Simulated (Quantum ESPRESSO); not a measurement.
# puckered SnS, 1 layer, stepped through strain along the second axis, part 2 of 6

Aim: how the results for puckered SnS, 1 layer change with strain along the second axis.

Quantum ESPRESSO 7.5; plane-wave DFT, PBE, GBRV ultrasoft pseudopotentials.

So far. Step 2 (Variable-cell relaxation of the reference):  The last row is no step: it is a fresh SCF in the final cell with a new plane-wave basis, +23 meV from the row before, a sign that the cell is biased by the basis (Pulay stress).

## (3) Relaxing the ions, -4 %

m0.relax.in reads:

```
&control
  prefix = 'm0.relax'
  outdir = './out'
  pseudo_dir = './pseudo'
  nstep = 40
  forc_conv_thr = 0.0003
  calculation = 'relax'
  tstress = .true.
/
&system
  ibrav = 0
  nat = 4
  ntyp = 2
  ecutwfc = 50
  ecutrho = 250
  occupations = 'smearing'
  smearing = 'fd'
  degauss = 0.002
/
&electrons
  conv_thr = 1e-09
  mixing_beta = 0.4
  electron_maxstep = 120
  mixing_mode = 'plain'
/
&ions
/
ATOMIC_SPECIES
  Sn  118.7100  sn_pbe_v1.4.uspp.F.UPF
  S   32.0600  s_pbe_v1.4.uspp.F.UPF
CELL_PARAMETERS angstrom
  4.20653114400000 0.00000000000000 0.00000000000000
  0.00000000000000 3.88487897664000 0.00000000000000
  0.00000000000000 0.00000000000000 17.63760000000000
ATOMIC_POSITIONS crystal
  Sn  0.032237732800 0.000000000000 0.417624779700
  S   0.467762267200 0.500000000000 0.436205084800
  S   0.967762267200 0.000000000000 0.563794915200
  Sn  0.532237732800 0.500000000000 0.582375220300
K_POINTS automatic
  8 8 1 0 0 0
```

Launch:

```console
$ OMP_NUM_THREADS=1 mpirun -n 4 pw.x -nk 4 -in m0.relax.in > m0.relax.out
```

The log of the run:

```text
[banner, memory and clock lines left out]
Program PWSCF v.7.5 starts
[citation notice left out]

[...]
Message from routine setup:
[...]
bravais-lattice index     =            0
     lattice parameter (alat)  =       7.9492  a.u.
     unit-cell volume          =    1945.0810 (a.u.)^3
     number of atoms/cell      =            4
     number of atomic types    =            2
     number of electrons       =        40.00
     number of Kohn-Sham states=           24
     kinetic-energy cutoff     =      50.0000  Ry
     charge density cutoff     =     250.0000  Ry
     scf convergence threshold =      1.0E-09
     mixing beta               =       0.4000
     number of iterations used =            8  plain     mixing
     energy convergence thresh.=      1.0E-04
     force convergence thresh. =      3.0E-04
     Exchange-correlation=  SLA  PW   PBX  PBC
                           (   1   4   3   4   0   0   0)
     nstep                     =           40

[...]
PseudoPot. # 1 for Sn read from file:
     ./pseudo/sn_pbe_v1.4.uspp.F.UPF
     Pseudo is Ultrasoft + core correction, Zval = 14.0
     Generated by new atomic code, or converted to UPF format
     Using radial grid of  891 points,  6 beta functions with:
                l(1) =   0
                l(2) =   0
                l(3) =   1
                l(4) =   1
                l(5) =   2
                l(6) =   2
     Q(r) pseudized with  8 coefficients,  rinner =    1.350   1.350   1.350
                                                       1.350   1.350

     PseudoPot. # 2 for S  read from file:
     ./pseudo/s_pbe_v1.4.uspp.F.UPF
     Pseudo is Ultrasoft + core correction, Zval =  6.0
     Generated by new atomic code, or converted to UPF format
     Using radial grid of  907 points,  6 beta functions with:
                l(1) =   0
                l(2) =   0
                l(3) =   1
                l(4) =   1
                l(5) =   2
                l(6) =   2
     Q(r) pseudized with  8 coefficients,  rinner =    1.300   1.300   1.300
                                                       1.300   1.300

     atomic species   valence    mass     pseudopotential
     Sn               14.00   118.71000     Sn( 1.00)
     S                 6.00    32.06000     S ( 1.00)

      4 Sym. Ops. (no inversion) found ( 2 have fractional translation)

[...]
number of k points=    25  Fermi-Dirac smearing, width (Ry)=  0.0020
[...]
Dense  grid:   129807 G-vectors     FFT dimensions: (  48,  40, 180)

     Smooth grid:    92889 G-vectors     FFT dimensions: (  36,  36, 160)

     Check: negative core charge=   -0.000002

     Initial potential from superposition of free atoms

     starting charge      37.9998, renormalised to      40.0000

     negative rho (up, down):  2.692E-04 0.000E+00
     Starting wfcs are   26 randomized atomic wfcs

     per-process dynamical memory:   118.1 Mb

     Self-consistent Calculation

     iteration #  1     ecut=    50.00 Ry     beta= 0.40
     Davidson diagonalization with overlap
     ethr =  1.00E-02,  avg # of iterations =  3.7

     negative rho (up, down):  9.438E-05 0.000E+00

     total energy              =    -366.58002285 Ry
     estimated scf accuracy    <       1.30386759 Ry

     iteration #  2     ecut=    50.00 Ry     beta= 0.40
[...]
negative rho (up, down):  1.838E-04 0.000E+00

[...]
total energy              =    -366.77440821 Ry
     estimated scf accuracy    <       0.10387819 Ry

     iteration #  3     ecut=    50.00 Ry     beta= 0.40
[...]
negative rho (up, down):  2.580E-04 0.000E+00

[...]
total energy              =    -366.79741863 Ry
     estimated scf accuracy    <       0.01114433 Ry

     iteration #  4     ecut=    50.00 Ry     beta= 0.40
[...]
negative rho (up, down):  3.119E-04 0.000E+00

[...]
total energy              =    -366.79880360 Ry
     estimated scf accuracy    <       0.00178913 Ry

     iteration #  5     ecut=    50.00 Ry     beta= 0.40
[...]
negative rho (up, down):  3.583E-04 0.000E+00

[...]
total energy              =    -366.79898992 Ry
     estimated scf accuracy    <       0.00033466 Ry

     iteration #  6     ecut=    50.00 Ry     beta= 0.40
[...]
negative rho (up, down):  3.672E-04 0.000E+00

[...]
total energy              =    -366.79906779 Ry
     estimated scf accuracy    <       0.00001292 Ry

[...]
iteration # 10     ecut=    50.00 Ry     beta= 0.40
[...]
negative rho (up, down):  3.794E-04 0.000E+00

[...]
total energy              =    -366.79907941 Ry
     estimated scf accuracy    <       0.00000001 Ry

     iteration # 11     ecut=    50.00 Ry     beta= 0.40
[...]
negative rho (up, down):  3.800E-04 0.000E+00

[...]
total energy              =    -366.79907942 Ry
     estimated scf accuracy    <       0.00000002 Ry

     iteration # 12     ecut=    50.00 Ry     beta= 0.40
[...]
negative rho (up, down):  3.802E-04 0.000E+00

[...]
total energy              =    -366.79907942 Ry
     estimated scf accuracy    <          3.0E-09 Ry

     iteration # 13     ecut=    50.00 Ry     beta= 0.40
[...]
negative rho (up, down):  3.807E-04 0.000E+00

[...]
End of self-consistent calculation

          k = 0.0000 0.0000 0.0000 ( 11615 PWs)   bands (ev):

   -21.2986 -21.2860 -21.2702 -21.2643 -21.2616 -21.2309 -21.2200 -21.2121
   -21.2050 -21.1947 -13.9199 -12.3579  -6.6118  -4.5181  -4.1952  -3.8234
    -3.2995  -2.3782  -2.0240  -0.3553   1.0714   3.2973   3.3146   4.2204

          k = 0.0000 0.1353 0.0000 ( 11575 PWs)   bands (ev):

   -21.2931 -21.2814 -21.2728 -21.2675 -21.2590 -21.2313 -21.2210 -21.2105
   -21.2075 -21.1943 -13.8183 -12.3276  -6.8348  -4.9118  -4.1713  -3.7148
    -3.2284  -2.3216  -1.6809  -0.4467   1.2146   3.2901   3.6479   3.6527

[...]
the Fermi energy is     0.4789 ev

!    total energy              =    -366.79907942 Ry
     estimated scf accuracy    <          6.0E-10 Ry
     smearing contrib. (-TS)   =      -0.00000000 Ry
     internal energy E=F+TS    =    -366.79907942 Ry

     The total energy is F=E-TS. E is the sum of the following terms:
     one-electron contribution =   -1105.07398290 Ry
     hartree contribution      =     565.50652910 Ry
     xc contribution           =    -102.87273676 Ry
     ewald contribution        =     275.64111113 Ry

     convergence has been achieved in  13 iterations

     negative rho (up, down):  3.807E-04 0.000E+00

     Forces acting on atoms (cartesian axes, Ry/au):

     atom    1 type  1   force =    -0.00356709    0.00000000   -0.00708529
     atom    2 type  2   force =     0.00356709    0.00000000    0.00000083
     atom    3 type  2   force =     0.00356709    0.00000000   -0.00000083
     atom    4 type  1   force =    -0.00356709   -0.00000000    0.00708529

     Total force =     0.012300     Total SCF correction =     0.000127

     Computing stress (Cartesian axis) and pressure

     negative rho (up, down):  3.807E-04 0.000E+00
          total   stress  (Ry/bohr**3)                   (kbar)     P=        6.69
   0.00005632   0.00000000   0.00000000            8.28        0.00        0.00
   0.00000000   0.00009011   0.00000000            0.00       13.26        0.00
   0.00000000   0.00000000  -0.00000999            0.00        0.00       -1.47

     BFGS Geometry Optimization
     Energy error            =      1.5E-04 Ry
     Gradient error          =      7.1E-03 Ry/Bohr

     number of scf cycles    =   1
     number of bfgs steps    =   0

     energy             new  =    -366.7990794245 Ry

     new trust radius        =       0.0079325592 bohr
     new conv_thr            =       0.0000000010 Ry

ATOMIC_POSITIONS (crystal)
Sn               0.0317889971        0.0000000000        0.4174122011
S                0.4682110029        0.5000000000        0.4362051098
S                0.9682110029        0.0000000000        0.5637948902
Sn               0.5317889971        0.5000000000        0.5825877989

[...]
NEW-OLD atomic charge density approx. for the potential

     Check: negative core charge=   -0.000002

     negative rho (up, down):  3.786E-04 0.000E+00

     per-process dynamical memory:   125.3 Mb

[...]
!    total energy              =    -366.79921990 Ry
[...]
Total force =     0.010653     Total SCF correction =     0.000042
[...]
number of bfgs steps    =   1
[...]
energy             new  =    -366.7992199014 Ry
[...]
WARNING: bfgs curvature condition failed, Theta= 0.927
     new trust radius        =       0.0087258151 bohr
[...]
!    total energy              =    -366.79935373 Ry
[...]
Total force =     0.009055     Total SCF correction =     0.000004
[...]
number of bfgs steps    =   2
[...]
energy             new  =    -366.7993537339 Ry
[...]
new trust radius        =       0.0130887227 bohr
[...]
!    total energy              =    -366.79951804 Ry
[...]
Total force =     0.007032     Total SCF correction =     0.000006
[...]
number of bfgs steps    =   3
[...]
energy             new  =    -366.7995180427 Ry
[...]
new trust radius        =       0.0196330840 bohr
[...]
!    total energy              =    -366.79969066 Ry
[...]
Total force =     0.005083     Total SCF correction =     0.000025
[...]
number of bfgs steps    =   4
[...]
energy             new  =    -366.7996906594 Ry
[...]
new trust radius        =       0.0277152022 bohr
[...]
!    total energy              =    -366.79980784 Ry
[...]
Total force =     0.005284     Total SCF correction =     0.000014
[...]
number of bfgs steps    =   5
[...]
energy             new  =    -366.7998078381 Ry
[...]
new trust radius        =       0.0077786156 bohr
[...]
!    total energy              =    -366.79984032 Ry
[...]
!    total energy              =    -366.79996800 Ry
[...]
Total force =     0.002107     Total SCF correction =     0.000009
[...]
number of bfgs steps    =   9
[...]
energy             new  =    -366.7999680041 Ry
[...]
new trust radius        =       0.0045459334 bohr
[...]
!    total energy              =    -366.79997525 Ry
[...]
Total force =     0.002137     Total SCF correction =     0.000014
[...]
number of bfgs steps    =  10
[...]
energy             new  =    -366.7999752521 Ry
[...]
new trust radius        =       0.0050005267 bohr
[...]
Self-consistent Calculation

     iteration #  1     ecut=    50.00 Ry     beta= 0.40
[...]
```

Run time: 14 min. Hardware: 4 MPI ranks of Intel Xeon Platinum 8259CL at 2.50GHz (Skylake/Cascade Lake), shared host; peak memory 1 GiB.

Relaxation path:

| step | energy less that of the first step (eV) | largest force (eV/Å) |
| --- | --- | --- |
| 1 | 0.0000 | 0.2040 |
| 2 | -0.0019 | 0.1749 |
| 3 | -0.0037 | 0.1456 |
| 4 | -0.0060 | 0.1049 |
| 5 | -0.0083 | 0.0779 |
| 6 | -0.0099 | 0.0930 |
| 7 | -0.0104 | 0.0891 |
| 8 | -0.0109 | 0.0787 |
| 9 | -0.0115 | 0.0582 |
| 10 | -0.0121 | 0.0282 |
| 11 | -0.0122 | 0.0307 |
| 12 | -0.0123 | 0.0371 |
| 13 | -0.0125 | 0.0440 |
| 14 | -0.0128 | 0.0472 |
| 15 | -0.0132 | 0.0396 |
| 16 | -0.0134 | 0.0209 |
| 17 | -0.0135 | 0.0034 |

The atoms that moved most (Å):

| atom | dx | dy | dz | length |
| --- | --- | --- | --- | --- |
| Sn4 | -0.008 | 0.000 | 0.063 | 0.064 |
| Sn1 | -0.008 | 0.000 | -0.063 | 0.064 |
| S3 | 0.008 | 0.000 | -0.054 | 0.055 |
| S2 | 0.008 | 0.000 | 0.054 | 0.055 |

Final coordinates:

```xyz
4
Lattice="4.2065 0.0000 0.0000 0.0000 3.8849 0.0000 0.0000 0.0000 17.6376" Properties=species:S:1:pos:R:3
Sn    0.1277    0.0000    7.3029
S     1.9755    1.9424    7.7480
S     4.0788    0.0000    9.8896
Sn    2.2310    1.9424   10.3347
```

The relaxation lowers the energy by 3 meV an atom.

Numbers from this step:

* free energy: -4990.5692 eV
* Fermi energy: 0.3952 eV

## (4) SCF with pw.x, -4 %

The self-consistent run of this member.

m0.scf.in reads:

```
&control
  prefix = 'm0.scf'
  outdir = './out'
  pseudo_dir = './pseudo'
  calculation = 'scf'
  tprnfor = .true.
/
&system
  ibrav = 0
  nat = 4
  ntyp = 2
  ecutwfc = 40
  ecutrho = 200
  occupations = 'smearing'
  smearing = 'fd'
  degauss = 0.002
  nbnd = 24
/
&electrons
  conv_thr = 1e-09
  mixing_beta = 0.4
  electron_maxstep = 120
  mixing_mode = 'plain'
/
ATOMIC_SPECIES
  Sn  118.7100  sn_pbe_v1.4.uspp.F.UPF
  S   32.0600  s_pbe_v1.4.uspp.F.UPF
CELL_PARAMETERS angstrom
  4.20653114400000 0.00000000000000 0.00000000000000
  0.00000000000000 3.88487897664000 0.00000000000000
  0.00000000000000 0.00000000000000 17.63760000000000
ATOMIC_POSITIONS crystal
  Sn  0.030362402600 0.000000000000 0.414050538000
  S   0.469637597400 0.500000000000 0.439289096800
  S   0.969637597400 0.000000000000 0.560710903200
  Sn  0.530362402600 0.500000000000 0.585949462000
K_POINTS automatic
  8 8 1 0 0 0
```

Launch:

```console
$ OMP_NUM_THREADS=1 mpirun -n 4 pw.x -nk 4 -in m0.scf.in > m0.scf.out
```

The log of the run:

```text
[banner, memory and clock lines left out]
Program PWSCF v.7.5 starts
[citation notice left out]

[...]
Message from routine setup:
[...]
bravais-lattice index     =            0
     lattice parameter (alat)  =       7.9492  a.u.
     unit-cell volume          =    1945.0810 (a.u.)^3
     number of atoms/cell      =            4
     number of atomic types    =            2
     number of electrons       =        40.00
     number of Kohn-Sham states=           24
     kinetic-energy cutoff     =      40.0000  Ry
     charge density cutoff     =     200.0000  Ry
     scf convergence threshold =      1.0E-09
     mixing beta               =       0.4000
     number of iterations used =            8  plain     mixing
     Exchange-correlation=  SLA  PW   PBX  PBC
                           (   1   4   3   4   0   0   0)

[...]
PseudoPot. # 1 for Sn read from file:
     ./pseudo/sn_pbe_v1.4.uspp.F.UPF
     Pseudo is Ultrasoft + core correction, Zval = 14.0
     Generated by new atomic code, or converted to UPF format
     Using radial grid of  891 points,  6 beta functions with:
                l(1) =   0
                l(2) =   0
                l(3) =   1
                l(4) =   1
                l(5) =   2
                l(6) =   2
     Q(r) pseudized with  8 coefficients,  rinner =    1.350   1.350   1.350
                                                       1.350   1.350

     PseudoPot. # 2 for S  read from file:
     ./pseudo/s_pbe_v1.4.uspp.F.UPF
     Pseudo is Ultrasoft + core correction, Zval =  6.0
     Generated by new atomic code, or converted to UPF format
     Using radial grid of  907 points,  6 beta functions with:
                l(1) =   0
                l(2) =   0
                l(3) =   1
                l(4) =   1
                l(5) =   2
                l(6) =   2
     Q(r) pseudized with  8 coefficients,  rinner =    1.300   1.300   1.300
                                                       1.300   1.300

     atomic species   valence    mass     pseudopotential
     Sn               14.00   118.71000     Sn( 1.00)
     S                 6.00    32.06000     S ( 1.00)

      4 Sym. Ops. (no inversion) found ( 2 have fractional translation)

[...]
number of k points=    25  Fermi-Dirac smearing, width (Ry)=  0.0020
[...]
Dense  grid:    92889 G-vectors     FFT dimensions: (  36,  36, 160)

     Smooth grid:    66431 G-vectors     FFT dimensions: (  36,  30, 135)

     Initial potential from superposition of free atoms

     starting charge      37.9998, renormalised to      40.0000

     negative rho (up, down):  2.739E-04 0.000E+00
     Starting wfcs are   26 randomized atomic wfcs

     per-process dynamical memory:    84.2 Mb

     Self-consistent Calculation

     iteration #  1     ecut=    40.00 Ry     beta= 0.40
     Davidson diagonalization with overlap
     ethr =  1.00E-02,  avg # of iterations =  3.9

     negative rho (up, down):  4.073E-05 0.000E+00

     total energy              =    -366.61507273 Ry
     estimated scf accuracy    <       1.29950003 Ry

     iteration #  2     ecut=    40.00 Ry     beta= 0.40
[...]
negative rho (up, down):  8.348E-06 0.000E+00

[...]
total energy              =    -366.75132163 Ry
     estimated scf accuracy    <       0.11065636 Ry

     iteration #  3     ecut=    40.00 Ry     beta= 0.40
[...]
negative rho (up, down):  7.340E-06 0.000E+00

[...]
total energy              =    -366.78485724 Ry
     estimated scf accuracy    <       0.00930397 Ry

     iteration #  4     ecut=    40.00 Ry     beta= 0.40
[...]
negative rho (up, down):  3.471E-05 0.000E+00

[...]
total energy              =    -366.78710307 Ry
     estimated scf accuracy    <       0.00131651 Ry

     iteration #  5     ecut=    40.00 Ry     beta= 0.40
[...]
negative rho (up, down):  3.954E-05 0.000E+00

[...]
total energy              =    -366.78738666 Ry
     estimated scf accuracy    <       0.00007673 Ry

     iteration #  6     ecut=    40.00 Ry     beta= 0.40
[...]
negative rho (up, down):  3.807E-05 0.000E+00

[...]
total energy              =    -366.78741389 Ry
     estimated scf accuracy    <       0.00001853 Ry

[...]
iteration #  9     ecut=    40.00 Ry     beta= 0.40
[...]
negative rho (up, down):  4.602E-05 0.000E+00

[...]
total energy              =    -366.78742127 Ry
     estimated scf accuracy    <       0.00000031 Ry

     iteration # 10     ecut=    40.00 Ry     beta= 0.40
[...]
negative rho (up, down):  4.685E-05 0.000E+00

[...]
total energy              =    -366.78742138 Ry
     estimated scf accuracy    <       0.00000002 Ry

     iteration # 11     ecut=    40.00 Ry     beta= 0.40
[...]
negative rho (up, down):  4.738E-05 0.000E+00

[...]
total energy              =    -366.78742139 Ry
     estimated scf accuracy    <          8.5E-09 Ry

     iteration # 12     ecut=    40.00 Ry     beta= 0.40
[...]
negative rho (up, down):  4.820E-05 0.000E+00

[...]
End of self-consistent calculation

          k = 0.0000 0.0000 0.0000 (  8285 PWs)   bands (ev):

   -21.2868 -21.2792 -21.2590 -21.2547 -21.2425 -21.2159 -21.2065 -21.1971
   -21.1943 -21.1834 -13.8293 -12.2105  -6.7088  -4.3689  -4.2347  -3.7552
    -3.1877  -2.2452  -1.8416  -0.2720   1.0316   3.2232   3.4269   4.1937

          k = 0.0000 0.1353 0.0000 (  8267 PWs)   bands (ev):

   -21.2819 -21.2747 -21.2616 -21.2578 -21.2406 -21.2160 -21.2075 -21.1967
   -21.1958 -21.1832 -13.7278 -12.1834  -6.9012  -4.7924  -4.1563  -3.6406
    -3.1432  -2.1735  -1.5540  -0.3893   1.1964   3.1890   3.6046   4.0938

[...]
the Fermi energy is     0.3980 ev

!    total energy              =    -366.78742140 Ry
     estimated scf accuracy    <          2.8E-10 Ry
     smearing contrib. (-TS)   =      -0.00000000 Ry
     internal energy E=F+TS    =    -366.78742140 Ry

     The total energy is F=E-TS. E is the sum of the following terms:
     one-electron contribution =   -1090.22941640 Ry
     hartree contribution      =     558.12247240 Ry
     xc contribution           =    -102.84092665 Ry
     ewald contribution        =     268.16044925 Ry

     convergence has been achieved in  12 iterations

     negative rho (up, down):  4.820E-05 0.000E+00

     Forces acting on atoms (cartesian axes, Ry/au):

     atom    1 type  1   force =    -0.00000946    0.00000000   -0.00006662
     atom    2 type  2   force =     0.00000946   -0.00000000   -0.00011812
     atom    3 type  2   force =     0.00000946    0.00000000    0.00011812
     atom    4 type  1   force =    -0.00000946   -0.00000000    0.00006662

     Total force =     0.000193     Total SCF correction =     0.000053
     SCF correction compared to forces is large: reduce conv_thr to get better values

[...]
```

Wall time 38 s (4 MPI ranks); peak memory 0.55 GiB.

Read from the output:

```
free energy                          : -4990.3971 eV
Fermi energy                         : 0.398 eV
valence top, on the run's zero       : -0.1620 eV
conduction bottom, on the run's zero : 1.032 eV
gap by band count                    : 1.194 eV
```

(Part 2 of 6 ends here.)

[Logs are printed without paths, hosts, clocks, repeated set-up lines and the standing remarks that a program may print on its own settings, such as how far it seeks lower states.]

[Hosts, paths, dates, database ids (printed as entryN), source tags and the programs' standing remarks are cut or masked in the printed files.]

[Maps of the electrostatic potential energy from the unnamed code leave out the sawtooth potential of an applied field or a dipole correction, so their vacuum need not be flat; planar profiles and work functions include it.]
